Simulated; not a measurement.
**1T-PtTe2 monolayer in a perpendicular field**

Aim: how the 1T-PtTe2 monolayer screens a field along its normal, and what the field does to its bands. A positive field points along +c.

Method: plane-wave DFT, PBE-D3(BJ), built-in PAW (set soft_1); PAW set soft_1.

### 1. Set-up

The cell holds 3 atoms: 2 Te and 1 Pt. Cell: a = 4.020 Å, b = 4.020 Å, c = 35.848 Å, α = 90.0°, β = 90.0°, γ = 120.0°. Vacuum lies along c.

### 2. Relaxation

The starting cell is a guess, so the in-plane lattice and the atoms are relaxed first, with the slab cut off from its images along the normal.

Contents of input.yaml:

```yaml
crystal:
  lattice:
    - [4.02, 0.0, 0.0]
    - [-2.01, 3.4814221232, 0.0]
    - [0.0, 0.0, 35.8483267746]
  atoms:
    - { symbol: Te, position: [0.6666666667, 0.3333333333, 0.4658515893] }
    - { symbol: Pt, position: [0.0, 0.0, 0.5] }
    - { symbol: Te, position: [0.3333333333, 0.6666666667, 0.5341484107] }
  periodic: [true, true, false]
kpoints:
  mp_grid: { grid: [12, 12, 1] }
hamiltonian:
  xc: pbe
  dispersion: d3bj
  pseudopotentials: { kind: paw, paw: { folder: soft_1 } }
scf:
  occupations: { method: fermi_dirac, width: 0.05 }
  convergence: { dr2_threshold: 1.0e-09 }
relax:
  f_tol: 0.004
  max_steps: 90
  cell: {}
output:
  write_potential: true
  write_density: true
  volumetric_format: npy
```

Started as:

```console
dft run input.yaml --threads 2 --pin off --max-ram 3072MiB --backend cpu --events-out ev --progress --plain --runs-dir out
```

Numbers of over 12 decimals in the logs are rounded to 6 here.

The program printed:

```text
Warning: relax.cell: scf.convergence.dr2_threshold = 1e-9 eV is looser than the 1.93597299264e-10 eV advised for a relaxation that steers and ends on the stress (1e-10 eV for each atom of the cell: 3, times the square of relax.cell.stress_2d_tol = 0.05 N/m over 12.4 Å (the atoms' height at the walk's start and 5 Å past either face), 4.017e-2 GPa, over a crystal's default 0.05). What an SCF threshold leaves in a stress goes as its square root, and in the free energy as the threshold itself, and one threshold admits the most on a small cell: [figures from the program's tests cut] Set scf.convergence.dr2_threshold to 1.93597299264e-10 eV or tighter. [rest of the remark cut]
Engine: dft, aarch64-unknown-linux-gnu
Pseudopotentials: kind: paw
Pseudopotential: Te, paw, valence charge 16, recommended cutoff 420 eV (normal), soft_1/Te.paw
Pseudopotential: Pt, paw, valence charge 18, recommended cutoff 420 eV (normal), soft_1/Pt.paw
Functional definition: PBE
  parameter kappa = 0.804
  parameter beta = 0.066725
  exchange = pbe_x(kappa = kappa, mu = beta*pi^2/3)
  correlation = pbe_c(beta = beta)
Crystal: 3 atoms, lattice volume = 501.709 Å³
Basis set: ecut = 420 eV, 9863 PW (Γ), exchange–correlation on 54×54×480 points (8 copies of the dense FFT grid, shifted against one another)
Bands: 30, of which v1, the nominal top of the filled ones, is band 25 counted from 1 (24 counted from 0)
Symmetry: 12 space group operations
Space group: P-3m1 (ITA 164), of the structure as read, at distance tolerance 7.9e-5 Å
k-points: 19 of 144
Non-local potential: Te, projectors of the file, l = 0: 2, l = 1: 2, l = 2: 2, l = 3: 1
Non-local potential: Pt, projectors of the file, l = 0: 3, l = 1: 2, l = 2: 2, l = 3: 1
PAW form: soft (Blöchl's): semilocal exchange-correlation on the pseudo side does not see the compensation charge
PAW one-centre angular grid: Te, 590 points (default); XC on 64 Gauss nodes
PAW one-centre angular grid: Pt, 590 points (default); XC on 64 Gauss nodes
Initial density: superposition of atomic densities (neutral atoms: chi_scale 0, normalization atom)
Initial wavefunctions: pseudopotential atomic-orbital guess
Functional: x = pbe(κ = 0.804, μ = 0.219515), c = pbe(β = 0.066725)
SCF iter   1: F=—  HF=-26487.043992 eV  |F-HF|=—  |Δ(HF+E_count)|=         —  Δρ=2.21e-2  dr2=2.29e0  ethr=3.10e-3  ⟨swp⟩=17.4  Hψ=4357  notcnv=0
preconditioner: auto → Resta (q_TF=auto, 1.858 Å⁻¹)  ε∞=1.8  [insulator: Δε(μ)=0.975 eV  Ē_g=8.714 eV  σ=0.050 eV  W_gap=1.00  n_scr=50 (ndim 8)  ℏωp=7.8 eV  f_vac=0.811  D(μ)=0.00/eV (n_scr^D=0)  ε∞_Penn≈1.8  vacuum switching on, ρ_ref=5.5e-3 e/Å³]
SCF iter   2: F=—  HF=-26486.943018 eV  |F-HF|=—  |Δ(HF+E_count)|=   1.01e-1  Δρ=1.27e-2  dr2=1.68e0  ethr=3.10e-3  ⟨swp⟩=4.0  Hψ=1608  notcnv=0  defer=4
preconditioner: auto → LDOS  [insulator: Δε(μ)=0.399 eV  Ē_g=9.128 eV  σ=0.050 eV  W_gap=0.96  n_scr=50 (ndim 8)  ℏωp=7.8 eV  f_vac=0.813  D(μ)=0.09/eV (n_scr^D=2)  ε∞_Penn≈1.7  β→1.0]
SCF iter   3: F=—  HF=-26486.626679 eV  |F-HF|=—  |Δ(HF+E_count)|=   3.16e-1  Δρ=3.78e-3  dr2=5.35e-2  ethr=3.10e-3  ⟨swp⟩=3.8  Hψ=1198  notcnv=0  defer=1
SCF iter   4: F=—  HF=-26486.621111 eV  |F-HF|=—  |Δ(HF+E_count)|=   5.57e-3  Δρ=8.38e-4  dr2=8.13e-3  ethr=1.07e-4  ⟨swp⟩=4.5  Hψ=1548  notcnv=0  defer=1
SCF iter   5: F=—  HF=-26486.618957 eV  |F-HF|=—  |Δ(HF+E_count)|=   2.15e-3  Δρ=1.57e-4  dr2=7.86e-5  ethr=1.63e-5  ⟨swp⟩=3.6  Hψ=1375  notcnv=0  defer=1
SCF iter   6: F=—  HF=-26486.619034 eV  |F-HF|=—  |Δ(HF+E_count)|=   7.79e-5  Δρ=4.55e-5  dr2=4.40e-6  ethr=1.57e-7  ⟨swp⟩=3.8  Hψ=1366  notcnv=0  defer=1
SCF iter   7: F=—  HF=-26486.619110 eV  |F-HF|=—  |Δ(HF+E_count)|=   7.57e-5  Δρ=3.80e-6  dr2=6.82e-8  ethr=8.79e-9  ⟨swp⟩=3.3  Hψ=1067  notcnv=0  defer=2
SCF iter   8: F=—  HF=-26486.619110 eV  |F-HF|=—  |Δ(HF+E_count)|=   6.84e-8  Δρ=1.01e-6  dr2=2.06e-9  ethr=1.36e-10  ⟨swp⟩=4.1  Hψ=1358  notcnv=0  defer=2
SCF iter   9: F=-26486.619110 eV  HF=-26486.619110 eV  |F-HF|=2.55e-10  |Δ(HF+E_count)|=   1.43e-8  Δρ=1.33e-7  dr2=1.16e-10  ethr=2.00e-12  ⟨swp⟩=13.5  Hψ=4623  notcnv=0
SCF 1 converged in 9 iterations: F = -26486.619110 eV  dr2 = 1.16e-10
  greatest PAW one-centre occupation: 1.000 electrons in one spin orbital (limit 2), on the Pt atom at site 1 (counted from 0), in its partial waves of l = 0
relax step   1: F+E_penalty+E_count = -26486.61911020 eV  Δ(F+E_penalty+E_count) = +0.000e0 eV  max|allowed force component| = 1.956e0 eV/Å  Δτ_max = 0.0000 Å  P = +4.090 N/m  Ω = 501.709 Å³  fix = [c, alpha, beta]  reactions: c +0.000 N/m  (9 SCF iters, accepted)
Crystal: 3 atoms, lattice volume = 505.312 Å³
Basis set: ecut = 420 eV, 9947 PW (Γ), exchange–correlation on 54×54×480 points (8 copies of the dense FFT grid, shifted against one another)
Initial density: handed on by an earlier stage of this run
Initial wavefunctions: those handed on with the density
iter 1 solved again at ethr=1.20e-4 eV; its pass at ethr=3.10e-3 eV (dr2=6.00e-2 eV) is discarded
SCF iter   1: F=—  HF=-26486.898027 eV  |F-HF|=—  |Δ(HF+E_count)|=         —  Δρ=4.08e-3  dr2=6.25e-2  ethr=1.20e-4  ⟨swp⟩=2.7  Hψ=4543  notcnv=0
preconditioner: auto → Resta (q_TF=auto, 1.855 Å⁻¹)  ε∞=1.9  [insulator: Δε(μ)=0.723 eV  Ē_g=8.157 eV  σ=0.050 eV  W_gap=1.00  n_scr=50 (ndim 8)  ℏωp=7.7 eV  f_vac=0.803  D(μ)=0.00/eV (n_scr^D=0)  ε∞_Penn≈1.9  vacuum switching on, ρ_ref=4.8e-3 e/Å³]
SCF iter   2: F=—  HF=-26486.891290 eV  |F-HF|=—  |Δ(HF+E_count)|=   6.74e-3  Δρ=2.41e-3  dr2=2.08e-2  ethr=1.20e-4  ⟨swp⟩=3.8  Hψ=1153  notcnv=0
SCF iter   3: F=—  HF=-26486.893293 eV  |F-HF|=—  |Δ(HF+E_count)|=   2.00e-3  Δρ=1.58e-3  dr2=2.05e-2  ethr=4.15e-5  ⟨swp⟩=3.1  Hψ=1000  notcnv=0
SCF iter   4: F=—  HF=-26486.890672 eV  |F-HF|=—  |Δ(HF+E_count)|=   2.62e-3  Δρ=3.82e-4  dr2=6.97e-4  ethr=4.09e-5  ⟨swp⟩=2.8  Hψ=981  notcnv=0
SCF iter   5: F=—  HF=-26486.890642 eV  |F-HF|=—  |Δ(HF+E_count)|=   2.97e-5  Δρ=9.94e-5  dr2=4.50e-5  ethr=1.39e-6  ⟨swp⟩=3.2  Hψ=1000  notcnv=0
SCF iter   6: F=—  HF=-26486.890645 eV  |F-HF|=—  |Δ(HF+E_count)|=   2.71e-6  Δρ=3.07e-5  dr2=7.19e-6  ethr=9.00e-8  ⟨swp⟩=4.1  Hψ=1338  notcnv=0
SCF iter   7: F=—  HF=-26486.890641 eV  |F-HF|=—  |Δ(HF+E_count)|=   3.54e-6  Δρ=9.71e-6  dr2=6.92e-7  ethr=1.44e-8  ⟨swp⟩=2.4  Hψ=767  notcnv=0
SCF iter   8: F=—  HF=-26486.890705 eV  |F-HF|=—  |Δ(HF+E_count)|=   6.35e-5  Δρ=6.17e-7  dr2=3.00e-9  ethr=1.38e-9  ⟨swp⟩=3.1  Hψ=1124  notcnv=0
SCF iter   9: F=-26486.890705 eV  HF=-26486.890705 eV  |F-HF|=6.84e-10  |Δ(HF+E_count)|=   1.65e-9  Δρ=1.54e-7  dr2=1.91e-10  ethr=2.00e-12  ⟨swp⟩=13.5  Hψ=4668  notcnv=0
SCF 2 converged in 9 iterations: F = -26486.890705 eV  dr2 = 1.91e-10
relax step   2: F+E_penalty+E_count = -26486.89070483 eV  Δ(F+E_penalty+E_count) = -2.716e-1 eV  max|allowed force component| = 4.618e-1 eV/Å  Δτ_max = 0.1979 Å  P = -2.300 N/m  Ω = 505.312 Å³  energy of the carried Pulay correction = -1.676e-4 eV  fix = [c, alpha, beta]  reactions: c -0.000 N/m  (9 SCF iters, accepted)
Crystal: 3 atoms, lattice volume = 502.917 Å³
Basis set: ecut = 420 eV, 9899 PW (Γ), exchange–correlation on 54×54×480 points (8 copies of the dense FFT grid, shifted against one another)
iter 1 solved again at ethr=9.62e-6 eV; its pass at ethr=3.10e-3 eV (dr2=4.81e-3 eV) is discarded
SCF iter   1: F=—  HF=-26486.916737 eV  |F-HF|=—  |Δ(HF+E_count)|=         —  Δρ=1.03e-3  dr2=4.15e-3  ethr=9.62e-6  ⟨swp⟩=4.1  Hψ=4097  notcnv=0
preconditioner: auto → Resta (q_TF=auto, 1.857 Å⁻¹)  ε∞=1.9  [insulator: Δε(μ)=0.837 eV  Ē_g=8.273 eV  σ=0.050 eV  W_gap=1.00  n_scr=50 (ndim 8)  ℏωp=7.8 eV  f_vac=0.807  D(μ)=0.00/eV (n_scr^D=0)  ε∞_Penn≈1.9  vacuum switching on, ρ_ref=5.0e-3 e/Å³]
SCF iter   2: F=—  HF=-26486.916184 eV  |F-HF|=—  |Δ(HF+E_count)|=   5.53e-4  Δρ=6.11e-4  dr2=1.50e-3  ethr=8.31e-6  ⟨swp⟩=3.5  Hψ=923  notcnv=0
SCF iter   3: F=—  HF=-26486.916217 eV  |F-HF|=—  |Δ(HF+E_count)|=   3.30e-5  Δρ=3.90e-4  dr2=1.10e-3  ethr=3.01e-6  ⟨swp⟩=2.6  Hψ=853  notcnv=0
SCF iter   4: F=—  HF=-26486.916073 eV  |F-HF|=—  |Δ(HF+E_count)|=   1.45e-4  Δρ=7.58e-5  dr2=2.20e-5  ethr=2.20e-6  ⟨swp⟩=2.5  Hψ=802  notcnv=0
SCF iter   5: F=—  HF=-26486.916057 eV  |F-HF|=—  |Δ(HF+E_count)|=   1.53e-5  Δρ=2.19e-5  dr2=1.56e-6  ethr=4.40e-8  ⟨swp⟩=3.7  Hψ=1251  notcnv=0
SCF iter   6: F=—  HF=-26486.916120 eV  |F-HF|=—  |Δ(HF+E_count)|=   6.30e-5  Δρ=7.69e-6  dr2=2.66e-7  ethr=3.12e-9  ⟨swp⟩=3.0  Hψ=1180  notcnv=0
SCF iter   7: F=—  HF=-26486.916120 eV  |F-HF|=—  |Δ(HF+E_count)|=   1.33e-7  Δρ=1.56e-6  dr2=1.02e-8  ethr=5.33e-10  ⟨swp⟩=3.0  Hψ=1150  notcnv=0
SCF iter   8: F=-26486.916120 eV  HF=-26486.916120 eV  |F-HF|=1.79e-9  |Δ(HF+E_count)|=   4.34e-9  Δρ=3.78e-7  dr2=8.40e-10  ethr=2.00e-12  ⟨swp⟩=10.7  Hψ=4903  notcnv=0
SCF 3 converged in 8 iterations: F = -26486.916120 eV  dr2 = 8.40e-10
relax step   3: F+E_penalty+E_count = -26486.91612008 eV  Δ(F+E_penalty+E_count) = -2.542e-2 eV  max|allowed force component| = 9.447e-2 eV/Å  Δτ_max = 0.0494 Å  P = -0.835 N/m  Ω = 502.917 Å³  energy of the carried Pulay correction = -5.636e-5 eV  fix = [c, alpha, beta]  reactions: c -0.000 N/m  (8 SCF iters, accepted)
[...]
relax step   4: F+E_penalty+E_count = -26486.92707582 eV  Δ(F+E_penalty+E_count) = -1.096e-2 eV  max|allowed force component| = 1.867e-2 eV/Å  Δτ_max = 0.0225 Å  P = -0.400 N/m  Ω = 495.445 Å³  energy of the carried Pulay correction = +2.943e-4 eV  fix = [c, alpha, beta]  reactions: c -0.000 N/m  (8 SCF iters, accepted)
[...]
relax step   5: F+E_penalty+E_count = -26486.92939041 eV  Δ(F+E_penalty+E_count) = -2.315e-3 eV  max|allowed force component| = 2.996e-3 eV/Å  Δτ_max = 0.0127 Å  P = +0.017 N/m  Ω = 490.120 Å³  energy of the carried Pulay correction = +5.474e-4 eV  fix = [c, alpha, beta]  reactions: c +0.000 N/m  (8 SCF iters, accepted)
Initial wavefunctions: pseudopotential atomic-orbital guess (no wavefunctions were taken with the density)
iter 1 solved again at ethr=1.54e-6 eV; its pass at ethr=3.10e-3 eV (dr2=7.71e-4 eV) is discarded
SCF iter   1: F=—  HF=-26486.928831 eV  |F-HF|=—  |Δ(HF+E_count)|=         —  Δρ=1.90e-5  dr2=4.38e-7  ethr=1.54e-6  ⟨swp⟩=6.4  Hψ=6557  notcnv=0
eigensolver tolerance schedule: the retry pair's looser diagonalisation over-reported the residual by 1761.39 of it (diagonalisation noise at 7.12 of the residual, at the tolerance the schedule requests for it); recorded, not acted on — ethr = c·dr2/N_el stays at c = 1.0e-1
preconditioner: auto → Resta (q_TF=auto, 1.865 Å⁻¹)  ε∞=1.9  [insulator: Δε(μ)=0.662 eV  Ē_g=8.318 eV  σ=0.050 eV  W_gap=1.00  n_scr=50 (ndim 8)  ℏωp=7.9 eV  f_vac=0.804  D(μ)=0.00/eV (n_scr^D=0)  ε∞_Penn≈1.9  vacuum switching on, ρ_ref=5.0e-3 e/Å³]
SCF iter   2: F=—  HF=-26486.928885 eV  |F-HF|=—  |Δ(HF+E_count)|=   5.49e-5  Δρ=8.01e-6  dr2=5.48e-8  ethr=8.75e-10  ⟨swp⟩=5.2  Hψ=1835  notcnv=0
SCF iter   3: F=—  HF=-26486.928886 eV  |F-HF|=—  |Δ(HF+E_count)|=   6.03e-8  Δρ=2.68e-6  dr2=7.09e-9  ethr=1.10e-10  ⟨swp⟩=2.7  Hψ=1141  notcnv=0
SCF iter   4: F=—  HF=-26486.928886 eV  |F-HF|=—  |Δ(HF+E_count)|=   9.20e-9  Δρ=6.75e-7  dr2=1.76e-9  ethr=2.00e-12  ⟨swp⟩=20.5  Hψ=5303  notcnv=0
SCF iter   5: F=-26486.928886 eV  HF=-26486.928886 eV  |F-HF|=1.82e-10  |Δ(HF+E_count)|=  8.59e-10  Δρ=2.95e-7  dr2=7.64e-10  ethr=2.00e-12  ⟨swp⟩=10.6  Hψ=3518  notcnv=0
SCF 6 converged in 5 iterations: F = -26486.928886 eV  dr2 = 7.64e-10
relax step   6: F+E_penalty+E_count = -26486.92888556 eV  Δ(F+E_penalty+E_count) = +5.048e-4 eV  max|allowed force component| = 3.161e-3 eV/Å  Δτ_max = 0.0000 Å  P = +0.016 N/m  Ω = 490.120 Å³  fix = [c, alpha, beta]  reactions: c +0.000 N/m  stress off target by 1.58e-2 N/m on what of the cell is left free  SCF on the basis re-selected at this cell (its energy is not comparable with the rows above)  (5 SCF iters)
basis re-selected at this cell: Δ(F+E_penalty+E_count) = +5.048e-4 eV, ΔP = -0.002 N/m vs the last step (what re-selecting the basis moved, of the pressure what is left beyond the Pulay correction that the steps carried, after the strain that the cell walked since its last selection, with what the two solves' SCF thresholds leave and, on support functions, any second-order correction that the steps lacked; it is no m [...]
SCF converged after 5 iterations
Free energy (F): -26486.928886 eV
Harris-Foulkes:  -26486.928886 eV  (|F-HF|=1.82e-10)
Internal energy: -26486.928798 eV  (E = F + TS)
E sigma→0 (E₀):  -26486.928842 eV
Entropy (-TS):   -0.000088 eV (-0.029 meV/atom)
Fermi energy:    -4.354684 eV
--- Per-component energies (eV) ---
  E_band       = -1594.129977
  E_kinetic    = 941.132777
  E_local      = -129994.392915  (includes V_loc(G=0)·N_el)
  E_nonlocal   = 334.463065
  E_hartree    = 64354.701299
  E_xc         = -477.204476
  E_vxc        = -475.103499  (∫ρ·V_xc dr)
  E_paw        = -18826.345012  (= ΣΔE_a)
  E_vpaw       = -1109.629750  (= ΣTr[D̂ρ^β])
  E_aug_tail   = 0.001258  (compensation charges beyond the density's cutoff)
  E_ewald      = 57181.751842
  E_disp       = -1.036634  (pairwise vdW)
  E_smearing   = -0.000088  (= −TS)
  E_closure    = -0.000000  (closes the sum)
  Σ components = -26486.928886   (vs F -26486.928886, Δ=0.00e0)
--- Forces (eV/Å), atoms counted from 1 ---
  atom   1  Te    -0.00000000     0.00000000    -0.00316076
  atom   2  Pt     0.00000000     0.00000000     0.00000000
  atom   3  Te     0.00000000    -0.00000000     0.00316076
  max |Σ_I F_I| component: 1.16e-18 eV/Å
--- 2D stress c σ (N/m, compression-positive) ---
        0.015756      -0.000000       0.000000
       -0.000000       0.015756       0.000000
        0.000000       0.000000       0.000000
  P = ½ c Tr σ = 0.0158 N/m
--- Band table (eV; the first three rows and the last of 19) ---
  k-point 0: bands = [... 21 lower, -6.7120, -5.4632, -4.6656, -4.6656, -2.3177, -2.3177, -0.9238, -0.6302, ... 1 higher]
  k-point 1: bands = [... 21 lower, -6.8419, -5.3453, -4.9359, -4.7280, -2.8676, -2.4380, -0.7221, -0.4286, ... 1 higher]
  k-point 2: bands = [... 21 lower, -7.1885, -5.4564, -5.0851, -4.9612, -3.7197, -2.6325, -0.3222, -0.1452, ... 1 higher]
  k-point 18: bands = [... 21 lower, -7.8469, -7.3043, -6.3931, -6.3931, -3.6763, -3.6763, -0.3659, 1.8191, ... 1 higher]
  the weakly bound empty levels are not read free of the cell's end (no_gap_told)
--- Relaxed structure (5 steps of the walk, 5 accepted, 1 SCFs on fresh bases) ---
  F+E_penalty+E_count = -26486.92888556 eV   max|allowed force component| = 3.161e-3 eV/Å   (the final SCF, on the basis selected at the relaxed cell)
  cell:  # Å, volume = 490.1197 Å³
    - [3.973300, 0.0, 0]
    - [-1.986650, 3.440978, 0]
    - [0, 0, 35.8483267746]
  atoms:
    - { symbol: Te, position: [0.666667, 0.333333, 0.460724] }
    - { symbol: Pt, position: [0, 0, 0.500000] }
    - { symbol: Te, position: [0.333333, 0.666667, 0.539276] }
```

The job ended after 52 s (2 threads of Arm Neoverse V1, shared host; peak memory 0.76 GiB; 1.7 min of CPU time).

The steps of the relaxation:

```tsv
step	energy less that of the first step (eV)	largest force component (eV/Å)	volume (Å³)
1	0.0000	1.9562	501.71
2	-0.2716	0.4618	505.31
3	-0.2970	0.0945	502.92
4	-0.3080	0.0187	495.44
5	-0.3103	0.0030	490.12
6*	-0.3098	0.0032	490.12
```

Relaxation steps marked * repeat the geometry before them on a plane-wave basis chosen anew for their cell, so energy and pressure can jump there.

The run keeps the 12 symmetry operations that it works with, so distortions that break them were not tested.

```tsv
cell as run	before	after	change
a (Å)	4.020	3.973	-1.2 %
b (Å)	4.020	3.973	-1.2 %
```

The atoms that moved most (Å, along periodic axes as changes of fractional coordinates times the final cell, across vacuum about the mean position):

```tsv
atom	dx	dy	dz	length
Te1	0.000	0.000	-0.184	0.184
Te3	0.000	0.000	0.184	0.184
```

Final coordinates:

```cif
data_structure
_symmetry_space_group_name_H-M 'P 1'
_symmetry_Int_Tables_number 1
_cell_length_a 3.9733
_cell_length_b 3.9733
_cell_length_c 35.8483
_cell_angle_alpha 90.000
_cell_angle_beta 90.000
_cell_angle_gamma 120.000
_cell_volume 490.12
loop_
_atom_site_label
_atom_site_type_symbol
_atom_site_fract_x
_atom_site_fract_y
_atom_site_fract_z
_atom_site_occupancy
Te1 Te 0.66667 0.33333 0.46072 1
Pt2 Pt 0.00000 0.00000 0.50000 1
Te3 Te 0.33333 0.66667 0.53928 1
```

The lattice constant a goes from 4.020 to 3.973 Å.

(Part 1 of 2 ends here.)

[Logs are printed without paths, hosts, clocks, repeated set-up lines and the standing remarks that a program may print on its own settings, such as how far it seeks lower states.]

[Hosts, paths, dates, database ids (printed as entryN), source tags and the programs' standing remarks are cut or masked in the printed files.]

[Maps of the electrostatic potential energy from the program leave out the sawtooth potential of an applied field or a dipole correction, so their vacuum need not be flat; planar profiles and work functions include it.]
